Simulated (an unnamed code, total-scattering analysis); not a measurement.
## Reading the total scattering of a disordered sample

The sample: amorphous 60GeSe2-40Se (mol %) (Ge 27.3, Se 72.7 atom %) at 300 K, fixed volume (mean pressure 0.4 GPa), ρ₀ = 0.0329 Å⁻³. The data come from ab initio molecular dynamics with the unnamed code (PBE, plane waves, PAW set soft_1, Langevin thermostat, no spin, fixed volume). The average runs over 2.97 ps of 66 atoms, so shells between rare elements are rough. Mean temperature 295 K, largest m.s.d. 0.35 Å², energy drift -9 meV an atom (last third less first, no steady trend), Langevin friction 10 ps⁻¹; the first quarter of the run is discarded. Preparation: atoms packed at random with minimum distances, then 2.3 ps at 1400 K, 2.3 ps at 870 K and 2.6 ps at 460 K with a cheaper basis and a friction of 10 ps⁻¹ (mean temperature of the first stage 1449 K), too short to forget the start in full. So short a stretch relaxes bonds and nearest shells but still remembers its start. It is rigid on the time of the run. A cell quenched within picoseconds keeps more over- and under-coordinated atoms than a real glass or film, so this is a model of such a quench.

The totals are in Faber–Ziman form. Below 4 Å⁻¹ the partials are summed on the cell's own reciprocal vectors (from 0.50 Å⁻¹) and folded with a Gaussian of σ = 0.11 Å⁻¹; above it they are transforms of g(r) out to 8.6 Å, tapered over the last 40 %. The fold lowers sharp peaks, and with so few vectors their positions are good to about 0.1 Å⁻¹. X-rays take neutral-atom form factors, neutrons coherent lengths (Ge 8.185, Se 7.97 fm). G(r) = 4πrρ₀[g(r) − 1] carries the resolution of a Lorch-windowed transform up to 20 Å⁻¹. The patterns are simulated, not measured. The cell is small: beyond half the box only the part of each shell inside it is counted, and low-Q values rest on few vectors.

```
Q (Å⁻¹)  X-ray  neutron
    0.6   0.16     0.18
    0.9   0.30     0.31
    1.2   0.40     0.41
    1.5   0.49     0.48
    1.8   0.77     0.75
    2.1   1.09     1.08
    2.4   1.07     1.08
    2.7   0.90     0.91
    3.0   0.97     0.98
    3.3   1.29     1.29
    3.6   1.28     1.27
    3.9   1.02     1.02
    4.2   0.74     0.74
    4.5   0.72     0.72
    4.8   0.91     0.91
    5.1   1.08     1.08
    5.4   1.14     1.14
    5.7   1.11     1.12
    6.0   1.05     1.05
    6.3   0.99     0.98
    6.6   0.95     0.95
    6.9   0.94     0.94
    7.2   0.94     0.94
    7.5   0.95     0.96
    7.8   1.01     1.01
    8.1   1.07     1.07
    8.4   1.08     1.08
    8.7   1.04     1.04
    9.0   0.98     0.98
    9.3   0.95     0.95
    9.6   0.96     0.96
    9.9   0.98     0.98
   10.2   0.99     1.00
   10.5   1.02     1.02
   10.8   1.04     1.04
   11.1   1.03     1.03
   11.4   1.01     1.01
   11.7   0.99     0.99
   12.0   0.97     0.97
```

G(r):

```csv
r (Å),X-ray,neutron
1.0,-0.41,-0.41
1.1,-0.45,-0.45
1.2,-0.49,-0.49
1.3,-0.53,-0.53
1.4,-0.57,-0.57
1.5,-0.62,-0.62
1.6,-0.65,-0.65
1.7,-0.70,-0.70
1.8,-0.75,-0.74
1.9,-0.77,-0.77
2.0,-0.83,-0.83
2.1,-0.84,-0.85
2.2,-0.45,-0.46
2.3,0.46,0.46
2.4,1.31,1.33
2.5,1.41,1.46
2.6,0.74,0.79
2.7,-0.01,0.03
2.8,-0.41,-0.40
2.9,-0.58,-0.58
3.0,-0.65,-0.65
3.1,-0.65,-0.65
3.2,-0.58,-0.57
3.3,-0.43,-0.43
3.4,-0.23,-0.23
3.5,0.01,0.01
3.6,0.29,0.28
3.7,0.60,0.58
3.8,0.87,0.84
3.9,0.99,0.96
4.0,0.90,0.87
4.1,0.64,0.61
4.2,0.30,0.28
4.3,-0.03,-0.04
4.4,-0.25,-0.25
4.5,-0.35,-0.36
4.6,-0.39,-0.40
4.7,-0.42,-0.42
4.8,-0.45,-0.45
4.9,-0.48,-0.47
5.0,-0.45,-0.44
5.1,-0.34,-0.33
5.2,-0.19,-0.18
5.3,-0.05,-0.04
5.4,0.05,0.06
5.5,0.12,0.13
5.6,0.16,0.17
5.7,0.18,0.18
5.8,0.17,0.17
5.9,0.15,0.15
6.0,0.14,0.14
```

Q: Assign the low-r maxima. Which coordination numbers can be read off, and what are they?

Each pair enters with the weight ci cj fi fj (2 − δij)/⟨f⟩², taking f = Z for X-rays at Q = 0: Se–Se 0.55 / 0.52; Ge–Se 0.39 / 0.40; Ge–Ge 0.07 / 0.08 (X-ray / neutron).

| radiation | maximum (Å) | G (Å⁻²) | pairs that make it (share of the curvature of G, each pair at the same resolution) |
| --- | --- | --- | --- |
| X-ray | 2.46 | 1.49 | Ge–Se 69 %, Se–Se 31 % |
| X-ray | 3.91 | 0.99 | Se–Se 73 %, Ge–Se 25 % |
| neutron | 2.46 | 1.53 | Ge–Se 72 %, Se–Se 28 % |
| neutron | 3.91 | 0.96 | Se–Se 70 %, Ge–Se 27 % |

The first shell (Se–Se, 2.38 Å) shares its range with Ge–Se (2.44 Å), so its area is a weighted sum. The maxima can be assigned, but 2 totals can't separate 3 partials, so the counts below come from the model itself.

From the coordinates:

```
 pair  first peak (Å)  g there  first minimum (Å)  g there                    neighbours
Se–Se            2.38      2.4               2.78     0.33                           1.0
Ge–Se            2.44      5.7               3.12     0.47  3.5 Se per Ge, 1.3 Ge per Se
```

Bonded neighbours (only these pairs count: cutoffs Ge–Se 3.12 Å): Ge: 2 4.1 %, 3 42 %, 4 49 %, 5 4.4 %; Se: 0 17 %, 1 39 %, 2 38 %, 3 5.7 %. For Ge–Se g doesn't fall to zero at the cutoff, so those shares hang on where it is put. Se–Ge–Se peak at 106° and Ge–Se–Ge peak at 88°. These counts come from 15 frames.

Besides Ge–Se (2.44 Å) there are bonds within one sublattice: Se–Se at 2.38 Å (1.0 Se per Se). They come from an excess of an element or from broken chemical order, which a quench of picoseconds from a random start overstates.

Measured cost of this study's runs, whether or not they are used above (unnamed code, PBE, Ge3Se8, 66 atoms, k-mesh 1×1×1), all on 1 × NVIDIA GB200 (shared by up to 3 runs) with 16 threads of Arm Neoverse V2, shared host:

| run | cutoff | wall time |
| --- | --- | --- |
| dynamics of 660 steps | 300 eV | 5.1 min |
| dynamics of 665 steps | 300 eV | 5.2 min |
| dynamics of 731 steps | 300 eV | 5.4 min |
| dynamics of 1500 steps | 420 eV | 14 min |

[Logs are printed without paths, hosts, clocks, repeated set-up lines and the standing remarks that a program may print on its own settings, such as how far it seeks lower states.]
